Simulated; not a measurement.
# Glassy 69GeO2-31ZnO (mol %) (78 atoms): from LDA to hybrid functionals, part 2 of 4

Wanted: a ladder of functionals for glassy 69GeO2-31ZnO (mol %) (78 atoms) at one geometry.

Kohn-Sham DFT, PBE, PAW (set soft_2), plane waves.

The cell: 20 Ge, 9 Zn and 49 O. The quench rate of 20 K/ps far exceeds what a furnace or splat quench reaches. The starting topology of bonds comes from the classical model. Sampling is at Γ alone, for a cell whose shortest periodic width is 10 Å.

So far. Step 2 (Plane-wave single point): The r.m.s. force component of 1.1 eV/Å and the pressure of 6.9 GPa set the scale for the differences below.

## 3. Functional HSE06

HSE06 mixes in a quarter of exact exchange at short range, which counters self-interaction, at a higher cost.

This step: Kohn-Sham DFT, HSE06, PAW (set soft_2), plane waves.

input.yaml reads:

```yaml
crystal:
  lattice:
    - [10.46827, 0.0, 0.0]
    - [0.0, 10.46827, 0.0]
    - [0.0, 0.0, 10.46827]
  atoms:
    [... the 78 atom lines of step 2 ...]
kpoints:
  mp_grid: { grid: [1, 1, 1] }
hamiltonian:
  xc: hse06
scf:
  occupations: { method: fixed }
output:
  forces: true
  stress: true
  populations: true
  dos:
    method: { smearing: { sigma: 0.08 } }
    de: 0.1
    projected: { site_lists: { Ge: [Ge], O: [O], Zn: [Zn] } }
  eigenvalues: true
```

The run is started by

```sh
$ dft run input.yaml --threads 4 --pin off --max-ram 8192MiB --backend cpu --events-out ev --progress --plain --runs-dir out
```

Log:

```text
Warning: output.stress: scf.convergence.dr2_threshold = 1e-7 eV (the SCF's general default) is looser than the 1.6e-9 eV advised for a printed stress (1e-10 eV for each atom of the cell: 78, of which 16 are counted). What an SCF threshold leaves in a stress goes as its square root, and in the free energy as the threshold itself, and one threshold admits the most on a small cell: [...]
Warning: output.stress: scf.exx.energy_threshold = 1e-6 eV is looser than the 1.6e-7 eV advised for a stress under a hybrid functional (1e-8 eV for each atom of the cell: 78, of which 16 are counted). Every SCF of the exchange loop can meet its threshold on dr2 while the loop round them stops early: [...]
exact exchange: scf.exx.singularity resolves to wigner_seitz, which cuts the screened interaction at the faces of the exchange supercell's Wigner-Seitz cell, so that each pair interacts once, at the shortest of its separations (the periodic images that this leaves out come, [...]
[...]
davidson cushion auto → on  (no smearing: the cushion is to keep the highest requested band from converging to the state above it; pin scf.eigensolver.cushion to override)
Crystal: 78 atoms, lattice volume = 1147.162 Å³
Basis set: ecut = 420 eV, 22335 PW (Γ), exchange–correlation on 144×144×144 points (8 copies of the dense FFT grid, shifted against one another)
Bands: 419, of which v1, the nominal top of the filled ones, is band 341 counted from 1 (340 counted from 0)
Symmetry: 1 space group operations
[...]
k-points: 1
[...]
SCF iter   1: F=—  HF=-143559.989382 eV  |F-HF|=—  |Δ(HF+E_count)|=         —  Δρ=3.07e-3  dr2=9.56e-2  ethr=1.77e-3  ⟨swp⟩=10.0  Hψ=2066  notcnv=0
[...]
SCF iter   5: F=-143560.004220 eV  HF=-143560.004206 eV  |F-HF|=1.41e-5  |Δ(HF+E_count)|=   5.55e-4  Δρ=1.25e-4  dr2=1.15e-4  ethr=1.27e-7  ⟨swp⟩=3.0  Hψ=1180  notcnv=0
SCF 1 stopped early in 5 iterations: F = -143560.004220 eV  dr2 = 1.15e-4
[...]
Exchange kernel: α = 0.2500, screened, ω = 0.2079 Å⁻¹, Wigner–Seitz truncation, v(0) = 927.1662 eV·Å³, q-mesh 1×1×1, nearest image of the exchange supercell L = 10.47 Å, pair-density grid 54×54×54, without the augmentation charges, whose exchange is taken in its separable form (sized by the pseudopotential files, [...]
Frozen-core exchange: fock
SCF iter   1: F=—  HF=-143571.995830 eV  |F-HF|=—  |Δ(HF+E_count)|=         —  Δρ=1.50e-2  dr2=1.43e0  ethr=1.69e-7  ⟨swp⟩=9.0  Hψ=2563  notcnv=0
[...]
iter 8 solved again at ethr=5.22e-10 eV; its pass at ethr=2.05e-8 eV (dr2=3.56e-6 eV) is discarded
SCF iter   8: F=-143571.735034 eV  HF=-143571.735035 eV  |F-HF|=1.37e-6  |Δ(HF+E_count)|=   3.87e-5  Δρ=2.09e-5  dr2=1.35e-5  ethr=5.22e-10  ⟨swp⟩=3.0  Hψ=2150  notcnv=0
SCF 2 stopped early in 8 iterations: F = -143571.735034 eV  dr2 = 1.35e-5
  Residual-converged pass: ⟨swp⟩=3.0  Hψ=1166  notcnv=0  max |occ|·‖R‖ = 4.3e-6 eV (tolerance 6.7e-6 eV)  dr2=1.34e-5  dr2_onsite=5.32e-7  max |Δocc| = 0.0e0
hybrid outer 1: dexx = +3.624e-1 eV, tail = 1.33e-3 eV
[...]
Frozen-core exchange: fock
SCF iter   1: F=—  HF=-143571.730741 eV  |F-HF|=—  |Δ(HF+E_count)|=         —  Δρ=7.13e-5  dr2=3.74e-5  ethr=9.74e-7  ⟨swp⟩=6.0  Hψ=1008  notcnv=0
[...]
SCF iter   6: F=—  HF=-143571.730770 eV  |F-HF|=—  |Δ(HF+E_count)|=   3.07e-8  Δρ=1.48e-6  dr2=2.75e-8  ethr=1.89e-11  ⟨swp⟩=4.0  Hψ=1138  notcnv=0
SCF iter   7: F=-143571.730770 eV  HF=-143571.730770 eV  |F-HF|=5.53e-10  |Δ(HF+E_count)|=   6.52e-9  Δρ=3.14e-7  dr2=1.35e-9  ethr=5.31e-12 (applied; sched 3.36e-12)  ⟨swp⟩=3.0  Hψ=987  notcnv=0
SCF 3 converged in 7 iterations: F = -143571.730770 eV  dr2 = 1.35e-9
[...]
hybrid outer 2: dexx = +1.363e-5 eV, tail = 1.96e-7 eV, Δε = 3.23e-3 eV (about 5.81e-5 eV left of the loop's levels), ΔF = 1.05e-2 eV/Å (tail 8.99e-4)
[...]
Frozen-core exchange: fock
SCF iter   1: F=—  HF=-143571.730768 eV  |F-HF|=—  |Δ(HF+E_count)|=         —  Δρ=1.34e-6  dr2=1.43e-8  ethr=1.43e-10  ⟨swp⟩=12.0  Hψ=1166  notcnv=0
[...]
SCF iter   2: F=-143571.730768 eV  HF=-143571.730768 eV  |F-HF|=4.07e-10  |Δ(HF+E_count)|=   3.03e-9  Δρ=2.80e-7  dr2=1.66e-9  ethr=2.72e-12 (applied; sched 1.75e-12)  ⟨swp⟩=4.0  Hψ=1070  notcnv=0
SCF 4 converged in 2 iterations: F = -143571.730768 eV  dr2 = 1.66e-9
[...]
hybrid SCF converged: 3 outer / 17 inner (+5 warm-up), last move |dexx| = 6.70e-9 eV, tail = 3.64e-9 eV
Stability not checked: this state was not tested for a lower state beside it, because the functional holds exact exchange (a hybrid, or Hartree-Fock), whose exchange loop this test does not read (fock_operator; see scf.lower_state_search)
Free energy (F): -143571.730768 eV
Frozen-core exchange: fock
[...]
Internal energy: -143571.730768 eV  (E = F + TS)
E sigma→0 (E₀):  -143571.730768 eV
Fermi energy:    3.215623 eV
[...]
Σ components = -143571.730768   (vs F -143571.730768, Δ=0.00e0)
--- Forces (eV/Å), atoms counted from 1 ---
  atom   1  Ge    -0.12928302    -0.19187486    -0.53370093
  atom   2  Ge    -1.52395856    -1.08332280     0.52289923
  atom   3  Ge     1.35132435    -0.03952096    -0.40391353
  atom   4  Ge     1.45973468     1.01474155     0.75324662
[...]
atom  78  O      0.02442150     0.17068466    -1.90853898
  max |Σ_I F_I| component: 3.63e-4 eV/Å
--- Stress (GPa, compression-positive) ---
        0.362432       0.333031      -0.809938
        0.333031       2.046984      -0.393055
       -0.809938      -0.393055       1.966760
  P = ⅓ Tr σ = 1.4587 GPa (14.587 kbar)
--- Band table (eV) ---
[...]
--- Löwdin populations: 78 sites ---
  site symbol       q [e]
     0     Ge     12.3019
     1     Ge     12.3227
     2     Ge     12.3021
[...]
77      O      7.0640
  spilling = 0.005990 (of n_electrons = 682.000000)
```

Elapsed: 5.7 min, on 4 threads of Intel Xeon 6975P-C (Granite Rapids), shared host; peak memory 4.1 GiB.

The program notes that the exchange threshold is loose for the stress and the SCF threshold is loose for the stress.

Forces differ from the reference by 207 meV/Å r.m.s., 18 % of their size; the pressure by -5.5 GPa and the gap by +1.7 eV. It took 5.7 min and 22 cycles; the reference's time can't be set against it, since the two runs asked for unlike analyses.

Read from the output:

```yaml
free_energy: -143571.7308 eV
free_energy_per_atom: -1840.6632 eV/atom
scf_cycles: 22
pressure: 1.459 GPa
r_m_s_force_component: 1.067 eV/Å
longest_force: 4.008 eV/Å
fermi_energy: 3.216 eV
spacing_of_highest_filled_and_lowest_empty_level: 3.118 eV
spilling_of_the_projection: 0.00599
```

Length of the force by element and coordination:

| element | coordination | atoms | mean length of the force (eV/Å) | spread | least | most |
| --- | --- | --- | --- | --- | --- | --- |
| Ge | all | 20 | 2.24 | 0.966 | 0.582 | 4.01 |
| Ge | 4 | 19 | 2.25 | 0.991 | 0.582 | 4.01 |
| Ge | 5 | 1 | 2.17 | 0 | 2.17 | 2.17 |
| O | all | 49 | 1.44 | 0.793 | 0.165 | 3.97 |
| O | 2 | 33 | 1.51 | 0.833 | 0.165 | 3.97 |
| O | 3 | 14 | 1.32 | 0.674 | 0.608 | 2.83 |
| O | 4 | 2 | 1.04 | 0.675 | 0.366 | 1.72 |
| Zn | all | 9 | 1.21 | 0.406 | 0.560 | 1.87 |
| Zn | 3 | 2 | 1.21 | 0.121 | 1.09 | 1.33 |
| Zn | 4 | 6 | 1.32 | 0.400 | 0.893 | 1.87 |
| Zn | 5 | 1 | 0.560 | 0 | 0.560 | 0.560 |

Löwdin charges by element and coordination (they lack the spilled electrons, 0.052 e an atom on average):

| element | coordination | atoms | mean charge (e) | spread | least | most |
| --- | --- | --- | --- | --- | --- | --- |
| Ge | all | 20 | 1.70 | 0.0301 | 1.63 | 1.75 |
| Ge | 4 | 19 | 1.70 | 0.0296 | 1.63 | 1.75 |
| Ge | 5 | 1 | 1.66 | 0 | 1.66 | 1.66 |
| O | all | 49 | -0.890 | 0.0979 | -1.06 | -0.780 |
| O | 2 | 33 | -0.839 | 0.0574 | -0.991 | -0.780 |
| O | 3 | 14 | -0.988 | 0.0812 | -1.06 | -0.833 |
| O | 4 | 2 | -1.05 | 0.009 | -1.05 | -1.04 |
| Zn | all | 9 | 1.53 | 0.0119 | 1.51 | 1.56 |
| Zn | 3 | 2 | 1.53 | 1.0e-4 | 1.53 | 1.53 |
| Zn | 4 | 6 | 1.53 | 0.0142 | 1.51 | 1.56 |
| Zn | 5 | 1 | 1.54 | 0 | 1.54 | 1.54 |

Density of states as counts of states in windows of 1 eV (from the Fermi level), total and the larger projections:

| from (eV) | to (eV) | total | O p | Zn d | Ge p |
| --- | --- | --- | --- | --- | --- |
| -18 | -17 | 9.9 | 0.1 | 0.1 | 1.2 |
| -17 | -11 | 0.0 | 0.0 | 0.0 | 0.0 |
| -11 | -10 | 7.7 | 4.6 | 0.1 | 0.3 |
| -10 | -9 | 9.8 | 5.8 | 0.3 | 0.5 |
| -9 | -8 | 12.2 | 6.6 | 2.2 | 0.8 |
| -8 | -7 | 45.3 | 10.6 | 31.0 | 1.6 |
| -7 | -6 | 55.7 | 16.2 | 34.2 | 3.8 |
| -6 | -5 | 36.1 | 18.2 | 12.0 | 3.9 |
| -5 | -4 | 29.0 | 20.2 | 3.7 | 2.5 |
| -4 | -3 | 46.0 | 38.4 | 2.2 | 2.6 |
| -3 | -2 | 59.8 | 54.9 | 1.6 | 1.3 |
| -2 | -1 | 59.5 | 55.9 | 1.5 | 0.7 |
| -1 | 0 | 22.1 | 20.9 | 0.4 | 0.3 |
| 0 | 1 | 0.9 | 0.9 | 0.0 | 0.0 |
| 1 | 2 | 0.0 | 0.0 | 0.0 | 0.0 |
| 2 | 3 | 0.1 | 0.0 | 0.0 | 0.0 |
| 3 | 4 | 1.9 | 0.1 | 0.0 | 0.0 |
| 4 | 5 | 3.7 | 0.6 | 0.0 | 0.4 |

The curve was stored every 0.10 eV, coarse against its broadening of 0.08 eV, so these counts are rough.

With fixed occupations the program's Fermi level is the highest filled level; weight inside the gap is the broadening of levels at its edges.

Between -26 and -18 eV lie 94 more states.

The stored curve holds about 488 of the 682 electrons; the rest, give or take the few that broadening carries across the Fermi level, lie in deeper levels below its range.

The levels nearest the highest filled one (over half full), pooled over k-points and spins:

| level less the highest filled one (eV) | occupation |
| --- | --- |
| -0.555 | 2 |
| -0.284 | 2 |
| -0.265 | 2 |
| -0.212 | 2 |
| -0.106 | 2 |
| 0 | 2 |
| 3.12 | 0 |
| 4.84 | 0 |
| 4.95 | 0 |
| 5.15 | 0 |
| 5.32 | 0 |
| 5.52 | 0 |

## 4. Functional r2SCAN (500 eV)

The meta-GGA r2SCAN uses the kinetic energy density as well as the density and its gradient. Besides, the cutoff goes from 420 to 500 eV.

This step: Kohn-Sham DFT, r2SCAN, PAW (set soft_2), plane waves.

input.yaml, as its differences from that of step 3:

```diff
@@ -10,3 +10,3 @@
 hamiltonian:
-  xc: hse06
+  xc: r2scan
 scf:
```

Log:

```text
[...]
Crystal: 78 atoms, lattice volume = 1147.162 Å³
Basis set: ecut = 500 eV, 29039 PW (Γ), exchange–correlation on 320×320×320 points (64 copies of the dense FFT grid, shifted against one another)
Bands: 419, of which v1, the nominal top of the filled ones, is band 341 counted from 1 (340 counted from 0)
Symmetry: 1 space group operations
[...]
k-points: 1
[...]
SCF iter   1: F=—  HF=-143841.541981 eV  |F-HF|=—  |Δ(HF+E_count)|=         —  Δρ=1.24e-2  dr2=1.01e0  dr2_τ=4.01e0  ethr=1.77e-3  ⟨swp⟩=5.0  Hψ=1405  notcnv=0  defer=75
[...]
SCF iter   9: F=—  HF=-143842.400450 eV  |F-HF|=—  |Δ(HF+E_count)|=   1.23e-6  Δρ=8.59e-6  dr2=7.84e-7  dr2_τ=2.16e-8  ethr=4.65e-10  ⟨swp⟩=2.0  Hψ=552  notcnv=0  defer=70
SCF iter  10: F=-143842.400451 eV  HF=-143842.400450 eV  |F-HF|=6.26e-8  |Δ(HF+E_count)|=   4.66e-7  Δρ=2.32e-6  dr2=6.91e-8  dr2_τ=3.21e-9  ethr=1.47e-11  ⟨swp⟩=10.0  Hψ=2187  notcnv=0
SCF 1 converged in 10 iterations: F = -143842.400451 eV  dr2 = 6.91e-8
[...]
SCF converged after 10 iterations
Free energy (F): -143842.400451 eV
[...]
Internal energy: -143842.400451 eV  (E = F + TS)
E sigma→0 (E₀):  -143842.400451 eV
Fermi energy:    4.004376 eV
[...]
Σ components = -143842.400451   (vs F -143842.400451, Δ=0.00e0)
--- Forces (eV/Å), atoms counted from 1 ---
  atom   1  Ge    -0.14482008    -0.24655978    -0.54625006
  atom   2  Ge    -1.53639166    -1.07123771     0.55939633
  atom   3  Ge     1.39247152    -0.04934683    -0.34160014
  atom   4  Ge     1.42596971     0.99887491     0.76939322
[...]
atom  78  O     -0.00239431     0.17601408    -2.01848254
  max |Σ_I F_I| component: 8.92e-5 eV/Å
--- Stress (GPa, compression-positive) ---
        0.174472       0.312793      -0.714931
        0.312792       1.761144      -0.355382
       -0.714934      -0.355383       1.751257
  P = ⅓ Tr σ = 1.2290 GPa (12.290 kbar)
--- Band table (eV) ---
[...]
--- Löwdin populations: 78 sites ---
  site symbol       q [e]
     0     Ge     12.3158
     1     Ge     12.3398
     2     Ge     12.3188
[...]
77      O      7.0517
  spilling = 0.005950 (of n_electrons = 682.000000)
```

Elapsed: 39 s, on 4 threads; peak memory 3.4 GiB.

Forces differ from the reference by 152 meV/Å r.m.s., 13 % of their size; the pressure by -5.7 GPa and the gap by +0.52 eV. It took 39 s and 10 cycles; the reference's time can't be set against it, since the two runs asked for unlike analyses.

## 5. Functional LDA

LDA has no gradient correction and tends to overbind.

This step: Kohn-Sham DFT, LDA, PAW (set soft_2), plane waves.

input.yaml, as its differences from that of step 4:

```diff
@@ -10,3 +10,3 @@
 hamiltonian:
-  xc: r2scan
+  xc: lda
 scf:
```

Log:

```text
[...]
Crystal: 78 atoms, lattice volume = 1147.162 Å³
Basis set: ecut = 420 eV, 22335 PW (Γ)
Bands: 419, of which v1, the nominal top of the filled ones, is band 341 counted from 1 (340 counted from 0)
Symmetry: 1 space group operations
[...]
k-points: 1
[...]
SCF iter   1: F=—  HF=-140724.126164 eV  |F-HF|=—  |Δ(HF+E_count)|=         —  Δρ=1.51e-2  dr2=2.31e0  ethr=1.77e-3  ⟨swp⟩=5.0  Hψ=1399  notcnv=0  defer=74
[...]
SCF iter  10: F=—  HF=-140723.462138 eV  |F-HF|=—  |Δ(HF+E_count)|=   2.78e-7  Δρ=5.40e-6  dr2=2.87e-7  ethr=1.47e-11  ⟨swp⟩=12.0  Hψ=2101  notcnv=0
SCF iter  11: F=-140723.462138 eV  HF=-140723.462138 eV  |F-HF|=8.29e-9  |Δ(HF+E_count)|=   3.98e-8  Δρ=9.88e-7  dr2=1.54e-8  ethr=1.47e-11  ⟨swp⟩=2.0  Hψ=1231  notcnv=0
SCF 1 converged in 11 iterations: F = -140723.462138 eV  dr2 = 1.54e-8
[...]
SCF converged after 11 iterations
Free energy (F): -140723.462138 eV
[...]
Internal energy: -140723.462138 eV  (E = F + TS)
E sigma→0 (E₀):  -140723.462138 eV
Fermi energy:    3.993610 eV
[...]
Σ components = -140723.462138   (vs F -140723.462138, Δ=0.00e0)
--- Forces (eV/Å), atoms counted from 1 ---
  atom   1  Ge    -0.13842077    -0.23915169    -0.51939830
  atom   2  Ge    -1.47575404    -1.02164347     0.57124908
  atom   3  Ge     1.35876941    -0.09991765    -0.32676612
  atom   4  Ge     1.30743955     0.91793177     0.76169690
[...]
atom  78  O     -0.05245406     0.07126240    -2.19706030
  max |Σ_I F_I| component: 1.14e-4 eV/Å
--- Stress (GPa, compression-positive) ---
       -2.631749       0.291555      -0.800009
        0.291555      -1.073558      -0.256388
       -0.800009      -0.256388      -1.294845
  P = ⅓ Tr σ = -1.6667 GPa (-16.667 kbar)
--- Band table (eV) ---
[...]
--- Löwdin populations: 78 sites ---
  site symbol       q [e]
     0     Ge     12.4477
     1     Ge     12.4669
     2     Ge     12.4484
[...]
77      O      6.9885
  spilling = 0.006144 (of n_electrons = 682.000000)
```

It took 17 s on 4 threads; peak memory 1.6 GiB.

Forces differ from the reference by 186 meV/Å r.m.s., 16 % of their size; the pressure by -8.6 GPa and the gap by -0.11 eV.

## 6. Functional PBE0

PBE0 mixes in a quarter of exact exchange at all ranges.

This step: Kohn-Sham DFT, PBE0, PAW (set soft_2), plane waves.

input.yaml, as its differences from that of step 5:

```diff
@@ -10,3 +10,3 @@
 hamiltonian:
-  xc: lda
+  xc: pbe0
 scf:
```

Log:

```text
[...]
Crystal: 78 atoms, lattice volume = 1147.162 Å³
Basis set: ecut = 420 eV, 22335 PW (Γ), exchange–correlation on 144×144×144 points (8 copies of the dense FFT grid, shifted against one another)
Bands: 419, of which v1, the nominal top of the filled ones, is band 341 counted from 1 (340 counted from 0)
Symmetry: 1 space group operations
[...]
k-points: 1
[...]
SCF iter   1: F=—  HF=-143559.946254 eV  |F-HF|=—  |Δ(HF+E_count)|=         —  Δρ=3.04e-3  dr2=9.47e-2  ethr=1.77e-3  ⟨swp⟩=10.0  Hψ=2064  notcnv=0
[...]
SCF iter   5: F=-143559.961733 eV  HF=-143559.961720 eV  |F-HF|=1.35e-5  |Δ(HF+E_count)|=   5.57e-4  Δρ=1.25e-4  dr2=1.17e-4  ethr=1.25e-7  ⟨swp⟩=4.0  Hψ=1180  notcnv=0
SCF 1 stopped early in 5 iterations: F = -143559.961733 eV  dr2 = 1.17e-4
[...]
Frozen-core exchange: fock
SCF iter   1: F=—  HF=-143576.647856 eV  |F-HF|=—  |Δ(HF+E_count)|=         —  Δρ=1.40e-2  dr2=1.25e0  ethr=1.71e-7  ⟨swp⟩=9.0  Hψ=2545  notcnv=0
[...]
SCF iter   7: F=-143576.562751 eV  HF=-143576.562782 eV  |F-HF|=3.09e-5  |Δ(HF+E_count)|=   4.65e-4  Δρ=5.90e-5  dr2=8.34e-5  ethr=5.43e-9  ⟨swp⟩=3.0  Hψ=1987  notcnv=0
SCF 2 stopped early in 7 iterations: F = -143576.562751 eV  dr2 = 8.34e-5
[...]
hybrid outer 1: dexx = +4.675e-1 eV, tail = 1.52e-3 eV
Frozen-core exchange: fock
SCF iter   1: F=—  HF=-143576.559013 eV  |F-HF|=—  |Δ(HF+E_count)|=         —  Δρ=7.34e-5  dr2=4.33e-5  ethr=1.12e-6  ⟨swp⟩=6.0  Hψ=1007  notcnv=0
[...]
SCF iter   6: F=—  HF=-143576.559047 eV  |F-HF|=—  |Δ(HF+E_count)|=   1.80e-8  Δρ=1.34e-6  dr2=2.07e-8  ethr=1.26e-11  ⟨swp⟩=4.0  Hψ=1191  notcnv=0
SCF iter   7: F=-143576.559047 eV  HF=-143576.559047 eV  |F-HF|=5.82e-11  |Δ(HF+E_count)|=   5.50e-9  Δρ=2.66e-7  dr2=2.54e-9  ethr=5.37e-12 (applied; sched 2.72e-12)  ⟨swp⟩=3.0  Hψ=982  notcnv=0
SCF 3 converged in 7 iterations: F = -143576.559047 eV  dr2 = 2.54e-9
[...]
Frozen-core exchange: fock
SCF iter   1: F=—  HF=-143576.559046 eV  |F-HF|=—  |Δ(HF+E_count)|=         —  Δρ=1.51e-6  dr2=2.09e-8  ethr=1.43e-10  ⟨swp⟩=12.0  Hψ=1143  notcnv=0
[...]
SCF iter   2: F=-143576.559046 eV  HF=-143576.559046 eV  |F-HF|=2.33e-10  |Δ(HF+E_count)|=   3.73e-9  Δρ=3.58e-7  dr2=2.51e-9  ethr=2.76e-12 (applied; sched 2.31e-12)  ⟨swp⟩=4.0  Hψ=1151  notcnv=0
SCF 4 converged in 2 iterations: F = -143576.559046 eV  dr2 = 2.51e-9
[...]
Free energy (F): -143576.559046 eV
Frozen-core exchange: fock
[...]
Internal energy: -143576.559046 eV  (E = F + TS)
E sigma→0 (E₀):  -143576.559046 eV
Fermi energy:    2.807920 eV
[...]
Σ components = -143576.559046   (vs F -143576.559046, Δ=-2.91e-11)
--- Forces (eV/Å), atoms counted from 1 ---
  atom   1  Ge    -0.13162903    -0.18954433    -0.53772660
  atom   2  Ge    -1.52460601    -1.08282182     0.52159530
  atom   3  Ge     1.35398713    -0.04025175    -0.40716509
  atom   4  Ge     1.46304210     1.01608168     0.75537745
[...]
atom  78  O      0.02407964     0.16809298    -1.91807997
  max |Σ_I F_I| component: 3.39e-4 eV/Å
--- Stress (GPa, compression-positive) ---
        0.269948       0.335421      -0.811649
        0.335421       1.955884      -0.391432
       -0.811649      -0.391432       1.870975
  P = ⅓ Tr σ = 1.3656 GPa (13.656 kbar)
--- Band table (eV) ---
[...]
--- Löwdin populations: 78 sites ---
  site symbol       q [e]
     0     Ge     12.3024
     1     Ge     12.3231
     2     Ge     12.3024
[...]
77      O      7.0638
  spilling = 0.005989 (of n_electrons = 682.000000)
```

Run time: 5.4 min. Hardware: 4 threads; peak memory 4.1 GiB; 20 min of CPU time.

Forces differ from the reference by 206 meV/Å r.m.s., 18 % of their size; the pressure by -5.6 GPa and the gap by +2.5 eV. It took 5.4 min and 21 cycles; the reference's time can't be set against it, since the two runs asked for unlike analyses.

(Continued in part 3 of 4.)

[Logs are printed without paths, hosts, clocks, repeated set-up lines and the standing remarks that a program may print on its own settings, such as how far it seeks lower states.]

[Hosts, paths, dates, database ids (printed as entryN), source tags and the programs' standing remarks are cut or masked in the printed files.]
